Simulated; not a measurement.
# Scatterers in a linear Ni chain, part 2 of 6

Which defect blocks the current most, and in which spin?

DFT PBE, plane waves, PAW; relaxation of a chain's period (the session's first sound run).

So far, absolute moment (μB): step 2 (relaxing the period) 1.19.

## Step 3: Bands of the perfect wire

This step: DFT PBE, plane waves, PAW; channels and complex bands of a perfect chain.

At the relaxed period the Bloch states of the perfect chain are found at each energy: those that move forward count the open channels, and those that decay describe how a disturbance dies away inside the wire itself. An energy step of 0.035 eV is under the 0.039 eV that the program asks for its thermal average at 300 K.

The input, input.yaml:

```yaml
crystal:
  lattice:
    - [7.5, 0.0, 0.0]
    - [0.0, 7.5, 0.0]
    - [0.0, 0.0, 2.1798291847]
  atoms:
    - { symbol: Ni, position: [0.5, 0.5, 0.0], spin: 1.11 }
magnetization:
  spin_polarized: true
kpoints:
  mp_grid: { grid: [1, 1, 37] }
scf:
  occupations: { method: fermi_dirac, width: 0.05 }
hamiltonian:
  xc: pbe
output:
  transmission:
    e_range: [-2, 2]
    de: 0.035
    kmesh: [1, 1]
    reduced_basis: true
    leads: [[0, 0]]
```

On the command line:

```console
> dft run input.yaml --threads 4 --pin off --max-ram 8192MiB --backend cpu --events-out ev --progress --plain --runs-dir out
```

Numbers of over 12 decimals in the logs are rounded to 6 here.

Output:

```text
[...]
Crystal: 1 atoms, lattice volume = 122.615 Å³
Basis set: ecut = 420 eV, 2431 PW (Γ)
Bands: 14, of which v1, the nominal top of the filled ones, is band 9 counted from 1 (8 counted from 0)
Symmetry: 16 space group operations
[...]
k-points: 19 of 37
[...]
Starting moments: Σ|m| = 1.11 μB on 1 of 1 site
[...]
SCF iter   1: F=—  HF=-5835.723274 eV  |F-HF|=—  |Δ(HF+E_count)|=         —  Δρ=2.83e-2 (↑2.83e-2 ↓1.18e-2)  dr2=1.44e0  dr2_m=1.31e-1  M=1.263 μB ∫|m|=1.277 μB  β_m=0.30  ethr=3.10e-3  ⟨swp⟩=5.3  Hψ=3116  notcnv=0
[...]
SCF iter  26: F=-5836.959328 eV  HF=-5836.959328 eV  |F-HF|=1.17e-8  |Δ(HF+E_count)|=   8.17e-9  Δρ=3.30e-6 (↑1.37e-6 ↓3.30e-6)  dr2=1.62e-8  dr2_m=1.86e-9  M=1.139 μB ∫|m|=1.182 μB  ethr=5.56e-10  ⟨swp⟩=3.1  Hψ=1849  notcnv=0
SCF 1 converged in 26 iterations: F = -5836.959328 eV  dr2 = 1.62e-8
[...]
transmission: 6 of 36 steps passed
transmission: 9 of 36 steps passed
[...]
transmission: 36 of 36 steps passed
Symmetry: 8 space group operations
[...]
SCF iter   4: F=-5836.959327 eV  HF=-5836.959327 eV  |F-HF|=3.15e-10  |Δ(HF+E_count)|=   4.97e-7  Δρ=3.06e-6 (↑1.29e-6 ↓3.06e-6)  dr2=1.56e-9  dr2_m=4.51e-9  M=1.139 μB ∫|m|=1.182 μB  ethr=5.56e-10  ⟨swp⟩=1.8  Hψ=1324  notcnv=0
an SCF along what the orbitals of the run's state read of its open shells (or to have them read: on a GPU, or by another smearing), with 8 of the crystal's symmetry operations given up, reached no lower state that the run goes on to. This is no proof of a minimum
[...]
SCF iter   3: F=—  HF=-5836.959326 eV  |F-HF|=—  |Δ(HF+E_count)|=   2.90e-6  Δρ=1.31e-4 (↑8.62e-5 ↓1.31e-4)  dr2=2.88e-5  dr2_m=1.03e-6  M=1.139 μB ∫|m|=1.181 μB  ethr=1.79e-6  ⟨swp⟩=1.0  Hψ=1489  notcnv=0
[...]
SCF converged after 26 iterations
Magnetization: 1.1391 μB (9.5695 up, 8.4305 down)
Absolute magnetization: 1.1823 μB (∫|ρ↑−ρ↓|, with the PAW one-centre terms)
[...]
Per-site moments (μB) at R_I (Å): [(1.100079, 0.899180)]
Free energy (F): -5836.959328 eV
[...]
Internal energy: -5836.938425 eV  (E = F + TS)
E sigma→0 (E₀):  -5836.948876 eV
Entropy (-TS):   -0.020903 eV (-20.903 meV/atom)
Fermi energy:    -2.848317 eV
[...]
--- Band table (eV; the first three rows and the last of 38) ---
  k-point 0 ↑: bands = [... 5 lower, -4.7019, -4.6264, -4.2699, -3.5336, -3.5336, -0.2914, -0.2914, 1.5805, ... 1 higher]
  k-point 1 ↑: bands = [... 5 lower, -4.6882, -4.6226, -4.2659, -3.5607, -3.5607, -0.2535, -0.2535, 1.6027, ... 1 higher]
  k-point 2 ↑: bands = [... 5 lower, -4.6471, -4.6114, -4.2540, -3.6384, -3.6384, -0.1430, -0.1430, 1.6693, ... 1 higher]
  k-point 18 ↓: bands = [... 5 lower, -4.7341, -3.0210, -2.6918, -2.4120, 1.3949, 5.3384, 7.5552, 7.5552, ... 1 higher]
--- Transmission ---
  basis      : 497 plane waves across, 3 finite elements along
  points     : 1, standing for a mesh of 1 x 1
  filling    : by the input's occupations and mesh, since the crystals that have channels conduct as metals do. If one of these is a semiconductor, that mesh has misplaced its level
  energies   : 115 from -2.000000 to 1.990000 eV about the Fermi level, 0.035000 eV apart; the leads are filled to 0.000000 eV, and channels, transmission and decay are at -0.005000 eV
  crystal 0  : Ni1, at the sites [0, 0], period 2.1798 Å: whole cells are its period
    offset         : up to 0.0000 Å between an atom of the period and one for which it stands
    filled         : 0.7 meV over the level at which it is neutral
    channels       : 1.000000e0 up, 5.000000e0 down
    conductance    : 4.1317e14 S/m² at 300 K; may be off by some 0.0 % by where its bands' edges are placed, 0.0 % from the distance to neutral
```

Elapsed: 26 s, on 4 threads of Arm Neoverse V1, shared host; peak memory 0.47 GiB; 92 s of CPU time.

Numbers from this step:

```yaml
energy_at_zero_smearing: -5836.9489 eV
total_moment: 1.139 μB
absolute_moment: 1.182 μB
channels_at_the_energy_nearest_the_fermi_level_spin_up: 1
channels_at_the_energy_nearest_the_fermi_level_spin_down: 5
conductance_of_the_lead_as_this_run_defines_it: 3.000 G₀
band_gap: 0 eV
```

The open channels of the lead by energy, zero at the Fermi level:

| energy (eV) | spin up | spin down |
| --- | --- | --- |
| -2.00 | 3 | 1 |
| -1.90 | 3 | 1 |
| -1.79 | 4 | 3 |
| -1.69 | 5 | 3 |
| -1.58 | 5 | 3 |
| -1.48 | 5 | 3 |
| -1.37 | 6 | 3 |
| -1.23 | 5 | 4 |
| -1.12 | 5 | 4 |
| -1.02 | 5 | 4 |
| -0.92 | 5 | 4 |
| -0.81 | 4 | 4 |
| -0.70 | 3 | 5 |
| -0.60 | 1 | 5 |
| -0.49 | 1 | 5 |
| -0.39 | 1 | 6 |
| -0.28 | 1 | 6 |
| -0.18 | 1 | 6 |
| -0.07 | 1 | 5 |
| -0.01 | 1 | 5 |
| 0.07 | 1 | 5 |
| 0.17 | 1 | 4 |
| 0.28 | 1 | 4 |
| 0.38 | 1 | 4 |
| 0.48 | 1 | 3 |
| 0.59 | 1 | 3 |
| 0.69 | 1 | 1 |
| 0.80 | 1 | 1 |
| 0.91 | 1 | 1 |
| 1.01 | 1 | 1 |
| 1.11 | 1 | 1 |
| 1.22 | 1 | 1 |
| 1.36 | 1 | 1 |
| 1.47 | 1 | 1 |
| 1.57 | 1 | 1 |
| 1.68 | 1 | 1 |
| 1.78 | 1 | 1 |
| 1.89 | 1 | 1 |
| 1.99 | 1 | 1 |

Spin up; the slowest values at each energy, most degenerate partners merged, listed up to 1.5 1/Å. The Im kz of the slowest decaying states by energy, zero at the Fermi level:

| energy (eV) | decay 1 (Å⁻¹) | decay 2 (Å⁻¹) | decay 3 (Å⁻¹) | decay 4 (Å⁻¹) |
| --- | --- | --- | --- | --- |
| -2.000 | 0.255 | 0.561 | 0.822 | 1.32 |
| -1.790 | 0.137 | 0.682 | 1.30 | 1.31 |
| -1.615 | 0.514 | 1.29 | 1.29 | 1.45 |
| -1.405 | 1.27 | 1.27 | 1.43 | - |
| -1.195 | 0.292 | 1.25 | 1.25 | 1.40 |
| -0.985 | 0.604 | 1.22 | 1.23 | 1.38 |
| -0.810 | 0.287 | 0.749 | 1.20 | 1.22 |
| -0.600 | 0.135 | 0.241 | 0.593 | 0.876 |
| -0.390 | 0.240 | 0.361 | 0.759 | 0.974 |
| -0.215 | 0.292 | 0.434 | 0.861 | 1.04 |
| -0.005 | 0.334 | 0.507 | 0.958 | 1.11 |
| 0.205 | 0.363 | 0.567 | 1.04 | 1.08 |
| 0.415 | 0.381 | 0.619 | 1.05 | 1.10 |
| 0.590 | 0.390 | 0.658 | 1.03 | 1.11 |
| 0.800 | 0.394 | 0.700 | 1.00 | 1.10 |
| 1.010 | 0.391 | 0.737 | 0.971 | 1.09 |
| 1.185 | 0.384 | 0.766 | 0.946 | 1.08 |
| 1.395 | 0.368 | 0.798 | 0.914 | 1.06 |
| 1.605 | 0.346 | 0.827 | 0.882 | 1.05 |
| 1.815 | 0.315 | 0.848 | 0.854 | 1.04 |

Spin down; the slowest values at each energy, most degenerate partners merged, listed up to 1.5 1/Å. The Im kz of the slowest decaying states by energy, zero at the Fermi level:

| energy (eV) | decay 1 (Å⁻¹) | decay 2 (Å⁻¹) | decay 3 (Å⁻¹) | decay 4 (Å⁻¹) |
| --- | --- | --- | --- | --- |
| -2.0000 | 0.233 | 0.579 | 1.05 | 1.13 |
| -1.7550 | 0.482 | 0.969 | 1.07 | 1.28 |
| -1.5100 | 0.354 | 0.868 | 0.988 | 1.26 |
| -1.2650 | 0.120 | 0.737 | 0.892 | 1.23 |
| -0.9850 | 0.507 | 0.750 | 1.21 | 1.23 |
| -0.7400 | 0.569 | 1.18 | 1.20 | 1.37 |
| -0.4950 | 0.190 | 1.16 | 1.17 | 1.34 |
| -0.2500 | 1.14 | 1.14 | 1.31 | 1.49 |
| -0.0050 | 0.461 | 1.11 | 1.12 | 1.28 |
| 0.2400 | 0.326 | 0.690 | 1.08 | 1.09 |
| 0.4850 | 0.123 | 0.616 | 0.835 | 1.05 |
| 0.7650 | 0.148 | 0.330 | 0.799 | 0.958 |
| 1.0100 | 0.221 | 0.433 | 0.913 | 0.979 |
| 1.2550 | 0.256 | 0.510 | 0.943 | 1.00 |
| 1.5000 | 0.270 | 0.574 | 0.906 | 0.996 |
| 1.7450 | 0.267 | 0.628 | 0.868 | 0.981 |

By hand: the program gives 4.1317 × 10^14 S/m² over the cell's cross-section of 56.25 Å² = 5.625 × 10^-19 m², so one cell conducts 2.324 × 10^-4 S. Divided by G0 = 2e²/h = 7.748 × 10^-5 S this is 3.00 G0, a resistance of 4.30 kΩ.

At the computed energy nearest the Fermi level there are 1 spin-up and 5 spin-down channels, and the thermal average gives 3.00 G₀.

## Step 4: Relaxation of the scattering region, 15 atoms

This step: DFT PBE, plane waves, PAW; relaxation of a junction in a chain, ends held.

System of this step: linear Ni chain, O placed at the side, bridge site. The cell holds 15 atoms: 14 Ni and 1 O. Its edges and angles: a = 7.500 Å, b = 7.500 Å, c = 30.518 Å, α = 90.0°, β = 90.0°, γ = 90.0°. Regions: held atoms, 7 atoms (7 Ni); free atoms, 8 atoms (7 Ni and 1 O). Vacuum lies along a and b. The structure's axis is c.

8 atoms at the defect are free to relax, while 7 stay where the perfect chain has them, so that the ends still repeat as a lead.

The input, input.yaml:

```yaml
crystal:
  lattice:
    - [7.5, 0.0, 0.0]
    - [0.0, 7.5, 0.0]
    - [0.0, 0.0, 30.5176085856]
  atoms:
    - { symbol: Ni, position: [0.5, 0.5, 0.0], spin: 1.11 }
    - { symbol: Ni, position: [0.5, 0.5, 0.071428571], spin: 1.11 }
    - { symbol: Ni, position: [0.5, 0.5, 0.142857143], spin: 1.11 }
    - { symbol: Ni, position: [0.5, 0.5, 0.214285714], spin: 1.11 }
    - { symbol: Ni, position: [0.5, 0.5, 0.285714286], spin: 1.11 }
    - { symbol: Ni, position: [0.5, 0.5, 0.357142857], spin: 1.11 }
    - { symbol: Ni, position: [0.5, 0.5, 0.428571429], spin: 1.11 }
    - { symbol: Ni, position: [0.5, 0.5, 0.5], spin: 1.11 }
    - { symbol: Ni, position: [0.5, 0.5, 0.571428571], spin: 1.11 }
    - { symbol: Ni, position: [0.5, 0.5, 0.642857143], spin: 1.11 }
    - { symbol: Ni, position: [0.5, 0.5, 0.714285714], spin: 1.11 }
    - { symbol: Ni, position: [0.5, 0.5, 0.785714286], spin: 1.11 }
    - { symbol: Ni, position: [0.5, 0.5, 0.857142857], spin: 1.11 }
    - { symbol: Ni, position: [0.5, 0.5, 0.928571429], spin: 1.11 }
    - { symbol: O, position: [0.5, 0.691683942, 0.53778802], spin: 0.3 }
magnetization:
  spin_polarized: true
kpoints:
  mp_grid: { grid: [1, 1, 2] }
scf:
  occupations: { method: fermi_dirac, width: 0.05 }
hamiltonian:
  xc: pbe
relax:
  constraints: [{ sites: [0, 1, 2, 3, 11, 12, 13] }]
  f_tol: 0.03
  max_steps: 40
```

Output:

```text
[...]
Crystal: 15 atoms, lattice volume = 1716.615 Å³
Basis set: ecut = 420 eV, 33693 PW (Γ), exchange–correlation on 108×108×432 points (8 copies of the dense FFT grid, shifted against one another)
Bands: 165, of which v1, the nominal top of the filled ones, is band 129 counted from 1 (128 counted from 0)
Symmetry: 2 space group operations
[...]
k-points: 2
[...]
Starting moments: Σ|m| = 15.84 μB on 15 of 15 sites
[...]
SCF iter   1: F=—  HF=-82264.395854 eV  |F-HF|=—  |Δ(HF+E_count)|=         —  Δρ=2.84e-2 (↑2.84e-2 ↓1.43e-2)  dr2=2.33e1  dr2_m=1.53e0  M=17.403 μB ∫|m|=17.574 μB  β_m=0.30  ethr=3.10e-3  ⟨swp⟩=7.8  Hψ=2887  notcnv=0  defer=16
[...]
SCF iter  30: F=-82284.511894 eV  HF=-82284.511915 eV  |F-HF|=2.09e-5  |Δ(HF+E_count)|=   1.03e-6  Δρ=3.15e-5 (↑4.25e-6 ↓3.15e-5)  dr2=2.23e-5  dr2_m=3.34e-6  M=15.754 μB ∫|m|=16.395 μB  ethr=4.30e-10  ⟨swp⟩=1.0  Hψ=1820  notcnv=0
[...]
SCF 1 converged in 30 iterations: F = -82284.511894 eV  dr2 = 2.23e-5
[...]
relax step   1: F+E_penalty+E_count = -82284.51189416 eV  Δ(F+E_penalty+E_count) = +0.000e0 eV  max|allowed force component| = 2.217e0 eV/Å  Δτ_max = 0.0000 Å  (30 SCF iters, dr2 threshold 2.25e-5 eV, accepted)
[...]
Starting moments: Σ|m| = 15.84 μB on 15 of 15 sites; this step starts from the density that it was given
[...]
SCF iter  10: F=-82284.661635 eV  HF=-82284.661662 eV  |F-HF|=2.72e-5  |Δ(HF+E_count)|=   1.66e-6  Δρ=4.88e-5 (↑4.23e-6 ↓4.88e-5)  dr2=3.32e-5  dr2_m=1.00e-5  M=15.573 μB ∫|m|=16.208 μB  ethr=9.93e-9  ⟨swp⟩=2.0  Hψ=1621  notcnv=0
SCF 2 converged in 10 iterations: F = -82284.661635 eV  dr2 = 3.32e-5
relax step   2: F+E_penalty+E_count = -82284.66163479 eV  Δ(F+E_penalty+E_count) = -1.497e-1 eV  max|allowed force component| = 1.629e0 eV/Å  Δτ_max = 0.0612 Å  (10 SCF iters, dr2 threshold 1.00e-4 eV, accepted)
SCF iter   1: F=—  HF=-82284.712852 eV  |F-HF|=—  |Δ(HF+E_count)|=         —  Δρ=7.20e-3 (↑4.77e-3 ↓7.20e-3)  dr2=5.36e-1  dr2_m=2.58e-1  M=15.198 μB ∫|m|=15.843 μB  β_m=0.30  ethr=1.75e-3  ⟨swp⟩=5.5  Hψ=1778  notcnv=0  defer=12
[...]
SCF iter  13: F=-82284.910509 eV  HF=-82284.910587 eV  |F-HF|=7.84e-5  |Δ(HF+E_count)|=   1.83e-6  Δρ=6.49e-5 (↑5.34e-6 ↓6.49e-5)  dr2=8.64e-5  dr2_m=1.53e-5  M=15.181 μB ∫|m|=15.832 μB  ethr=6.57e-9  ⟨swp⟩=1.5  Hψ=1854  notcnv=0
SCF 3 converged in 13 iterations: F = -82284.910509 eV  dr2 = 8.64e-5
[...]
relax step   3: F+E_penalty+E_count = -82284.91050862 eV  Δ(F+E_penalty+E_count) = -2.489e-1 eV  max|allowed force component| = 7.665e-1 eV/Å  Δτ_max = 0.1954 Å  (13 SCF iters, dr2 threshold 1.00e-4 eV, accepted)
[... from here on, the SCF cycles and remarks between the steps are left out ...]
relax step   4: F+E_penalty+E_count = -82285.19604383 eV  Δ(F+E_penalty+E_count) = -2.855e-1 eV  max|allowed force component| = 5.931e-1 eV/Å  Δτ_max = 0.1959 Å  (76 SCF iters, dr2 threshold 1.00e-4 eV, accepted)
relax step   5: F+E_penalty+E_count = -82285.49934183 eV  Δ(F+E_penalty+E_count) = -3.033e-1 eV  max|allowed force component| = 1.034e0 eV/Å  Δτ_max = 0.2000 Å  (9 SCF iters, dr2 threshold 7.79e-5 eV, accepted)
relax step   6: F+E_penalty+E_count = -82285.73377253 eV  Δ(F+E_penalty+E_count) = -2.344e-1 eV  max|allowed force component| = 4.280e-1 eV/Å  Δτ_max = 0.1918 Å  (11 SCF iters, dr2 threshold 1.00e-4 eV, accepted)
relax step   7: F+E_penalty+E_count = -82285.80792577 eV  Δ(F+E_penalty+E_count) = -7.415e-2 eV  max|allowed force component| = 3.405e-1 eV/Å  Δτ_max = 0.2000 Å  (13 SCF iters, dr2 threshold 3.14e-5 eV, accepted)
relax step   8: F+E_penalty+E_count = -82285.88969192 eV  Δ(F+E_penalty+E_count) = -8.177e-2 eV  max|allowed force component| = 3.622e-1 eV/Å  Δτ_max = 0.2000 Å  (13 SCF iters, dr2 threshold 1.99e-5 eV, accepted)
relax step   9: F+E_penalty+E_count = -82286.01099174 eV  Δ(F+E_penalty+E_count) = -1.213e-1 eV  max|allowed force component| = 8.376e-1 eV/Å  Δτ_max = 0.1951 Å  (10 SCF iters, dr2 threshold 8.30e-5 eV, accepted)
relax step  10: F+E_penalty+E_count = -82286.08704028 eV  Δ(F+E_penalty+E_count) = -7.605e-2 eV  max|allowed force component| = 6.807e-1 eV/Å  Δτ_max = 0.1935 Å  (10 SCF iters, dr2 threshold 1.00e-4 eV, accepted)
relax step  11: F+E_penalty+E_count = -82286.15156772 eV  Δ(F+E_penalty+E_count) = -6.453e-2 eV  max|allowed force component| = 3.134e-1 eV/Å  Δτ_max = 0.2000 Å  (9 SCF iters, dr2 threshold 1.00e-4 eV, accepted)
relax step  12: F+E_penalty+E_count = -82286.16546696 eV  Δ(F+E_penalty+E_count) = -1.390e-2 eV  max|allowed force component| = 6.730e-2 eV/Å  Δτ_max = 0.1479 Å  (8 SCF iters, dr2 threshold 2.08e-5 eV, accepted)
relax step  13: F+E_penalty+E_count = -82286.16679132 eV  Δ(F+E_penalty+E_count) = -1.324e-3 eV  max|allowed force component| = 3.999e-2 eV/Å  Δτ_max = 0.0497 Å  (13 SCF iters, accepted)
SCF iter   1: F=—  HF=-82286.163265 eV  |F-HF|=—  |Δ(HF+E_count)|=         —  Δρ=1.37e-3 (↑7.82e-4 ↓1.37e-3)  dr2=2.10e-2  dr2_m=6.53e-3  M=15.811 μB ∫|m|=16.846 μB  β_m=0.30  ethr=5.44e-5  ⟨swp⟩=4.0  Hψ=1625  notcnv=0  defer=71
[...]
SCF iter  12: F=-82286.167709 eV  HF=-82286.167709 eV  |F-HF|=8.59e-8  |Δ(HF+E_count)|=   1.25e-9  Δρ=2.11e-6 (↑3.25e-7 ↓2.11e-6)  dr2=9.09e-8  dr2_m=1.52e-8  M=15.807 μB ∫|m|=16.844 μB  ethr=1.24e-11  ⟨swp⟩=1.5  Hψ=1840  notcnv=0
SCF 14 converged in 12 iterations: F = -82286.167709 eV  dr2 = 9.09e-8
relax step  14: F+E_penalty+E_count = -82286.16770901 eV  Δ(F+E_penalty+E_count) = -9.177e-4 eV  max|allowed force component| = 7.752e-3 eV/Å  Δτ_max = 0.0350 Å  (12 SCF iters, accepted)
NSCF: frozen V_eff on 2 k-points
the band table was solved once a step of the walk had ended and its energy, with any forces and stress, was formed, with the checks that follow a solve (3290 applications of the Hamiltonian). They found nothing against the state; the energy, forces and stress were not computed again (output.eigenvalues in the input reference)
SCF converged after 12 iterations
Magnetization: 15.8068 μB (136.9034 up, 121.0966 down)
Absolute magnetization: 16.8483 μB (∫|ρ↑−ρ↓|, with the PAW one-centre terms)
[...]
Per-site moments (μB) at R_I (Å): [(1.104471, 0.899180), (1.098265, 0.899180), (1.121296, 0.899180), (1.084559, 0.899180), (1.042627, 0.921324), (1.032406, 0.914594), (1.013986, 0.914594), (1.019459, 0.714598), (1.013021, 0.713759), (1.005650, 0.916364), (1.026947, 0.916364), (1.102067, 0.899180), (1.101583, 0.899180), (1.109731, 0.899180), (0.356494, 0.713759)]
Free energy (F): -82286.167709 eV
[...]
Internal energy: -82285.869512 eV  (E = F + TS)
E sigma→0 (E₀):  -82286.018611 eV
Entropy (-TS):   -0.298197 eV (-19.880 meV/atom)
Fermi energy:    -2.748236 eV
[...]
--- Forces (eV/Å), atoms counted from 1 ---
  atom   1  Ni     0.00000000     0.00813850     0.02577335
  atom   2  Ni     0.00000000    -0.00803696     0.00921648
  atom   3  Ni     0.00000000     0.08122383     0.13310553
  atom   4  Ni     0.00000000    -0.11209717     0.58763451
  atom   5  Ni     0.00000000    -0.00062417     0.00268166
  atom   6  Ni     0.00000000    -0.00210887    -0.00226812
  atom   7  Ni     0.00000000     0.00038393     0.00073431
  atom   8  Ni     0.00000000    -0.00387592    -0.00290368
  atom   9  Ni     0.00000000    -0.00036346    -0.00467364
  atom  10  Ni     0.00000000    -0.00264329     0.00104707
  atom  11  Ni     0.00000000    -0.00082117     0.00012698
  atom  12  Ni     0.00000000     0.13506711    -0.58844557
  atom  13  Ni     0.00000000    -0.09480864    -0.12790893
  atom  14  Ni     0.00000000    -0.00007131    -0.04188163
  atom  15  O      0.00000000     0.00069259     0.00775198
  max |Σ_I F_I| component: 5.50e-5 eV/Å
--- Band table (eV) ---
  k-point 0 ↑: bands = [... 125 lower, -3.6684, -3.6614, -3.6244, -3.5888, -3.5674, -3.5586, -3.5236, -3.5066, ... 32 higher]
  k-point 1 ↑: bands = [... 125 lower, -3.6537, -3.6415, -3.6018, -3.5879, -3.5666, -3.5258, -3.5066, -3.4887, ... 32 higher]
  k-point 0 ↓: bands = [... 125 lower, -2.6033, -2.5756, -2.5422, -2.5220, -2.4342, -2.4289, -2.3919, -2.3722, ... 32 higher]
  k-point 1 ↓: bands = [... 125 lower, -2.6210, -2.5682, -2.5113, -2.5017, -2.4950, -2.3980, -2.3580, -2.2864, ... 32 higher]
--- Relaxed structure (14 steps of the walk, 14 accepted, 0 SCFs on fresh bases) ---
  F+E_penalty+E_count = -82286.16770901 eV   max|allowed force component| = 7.752e-3 eV/Å
  atoms:
    - { symbol: Ni, position: [0.5, 0.5, 0.0] }
    - { symbol: Ni, position: [0.5, 0.5, 0.071428571] }
    - { symbol: Ni, position: [0.5, 0.5, 0.142857] }
    - { symbol: Ni, position: [0.5, 0.5, 0.214286] }
    - { symbol: Ni, position: [0.5, 0.609649, 0.283517] }
    - { symbol: Ni, position: [0.5, 0.474587, 0.348745] }
    - { symbol: Ni, position: [0.5, 0.618380, 0.412225] }
    - { symbol: Ni, position: [0.5, 0.471006, 0.475751] }
    - { symbol: Ni, position: [0.5, 0.452501, 0.587709] }
    - { symbol: Ni, position: [0.5, 0.576624, 0.654231] }
    - { symbol: Ni, position: [0.5, 0.410611, 0.714516] }
    - { symbol: Ni, position: [0.5, 0.5, 0.785714] }
    - { symbol: Ni, position: [0.5, 0.5, 0.857143] }
    - { symbol: Ni, position: [0.5, 0.5, 0.928571] }
    - { symbol: O, position: [0.5, 0.498060, 0.532126] }
```

The job ended after 13 min (4 threads; peak memory 5.3 GiB; 49 min of CPU time).

The steps of the relaxation:

| step | energy less that of the first step (eV) | largest force component (eV/Å) |
| --- | --- | --- |
| 1 | 0.0000 | 2.2174 |
| 2 | -0.1497 | 1.6293 |
| 3 | -0.3986 | 0.7665 |
| 4 | -0.6842 | 0.5931 |
| 5 | -0.9874 | 1.0335 |
| 6 | -1.2219 | 0.4280 |
| 7 | -1.2960 | 0.3405 |
| 8 | -1.3778 | 0.3622 |
| 9 | -1.4991 | 0.8376 |
| 10 | -1.5751 | 0.6807 |
| 11 | -1.6397 | 0.3134 |
| 12 | -1.6536 | 0.0673 |
| 13 | -1.6549 | 0.0400 |
| 14 | -1.6558 | 0.0078 |

Forces are held to the 2 operations that the run works with; a distortion that breaks them can't arise in this run.

The atoms that moved most (Å):

| atom | dx | dy | dz | length |
| --- | --- | --- | --- | --- |
| O15 | 0.000 | -1.452 | -0.173 | 1.462 |
| Ni7 | 0.000 | 0.888 | -0.499 | 1.018 |
| Ni5 | 0.000 | 0.822 | -0.067 | 0.825 |
| Ni8 | 0.000 | -0.217 | -0.740 | 0.771 |
| Ni10 | 0.000 | 0.575 | 0.347 | 0.671 |
| Ni11 | 0.000 | -0.670 | 0.007 | 0.670 |
| Ni9 | 0.000 | -0.356 | 0.497 | 0.611 |
| Ni6 | 0.000 | -0.191 | -0.256 | 0.319 |

This step gave:

* energy at zero smearing: -82286.0186 eV
* total moment: 15.81 μB
* absolute moment: 16.85 μB

Site moment by atom:

| atom | site moment (μB) |
| --- | --- |
| Ni1 | 1.10 |
| Ni2 | 1.10 |
| Ni3 | 1.12 |
| Ni4 | 1.08 |
| Ni5 | 1.04 |
| Ni6 | 1.03 |
| Ni7 | 1.01 |
| Ni8 | 1.02 |
| Ni9 | 1.01 |
| Ni10 | 1.01 |
| Ni11 | 1.03 |
| Ni12 | 1.10 |
| Ni13 | 1.10 |
| Ni14 | 1.11 |
| O15 | 0.36 |

The largest force component on a free atom ends at 0.008 eV/Å, under the limit of 0.03. O ends nearest to Ni at 1.73 Å and Ni at 1.73 Å; its sphere holds +0.36 μB. 6 atoms of the wire itself, hydrogen apart, moved by over 0.45 Å, up to 1.02 Å.

(Continued in part 3 of 6.)

[Logs are printed without paths, hosts, clocks, repeated set-up lines and the standing remarks that a program may print on its own settings, such as how far it seeks lower states.]

[Hosts, paths, dates, database ids (printed as entryN), source tags and the programs' standing remarks are cut or masked in the printed files.]
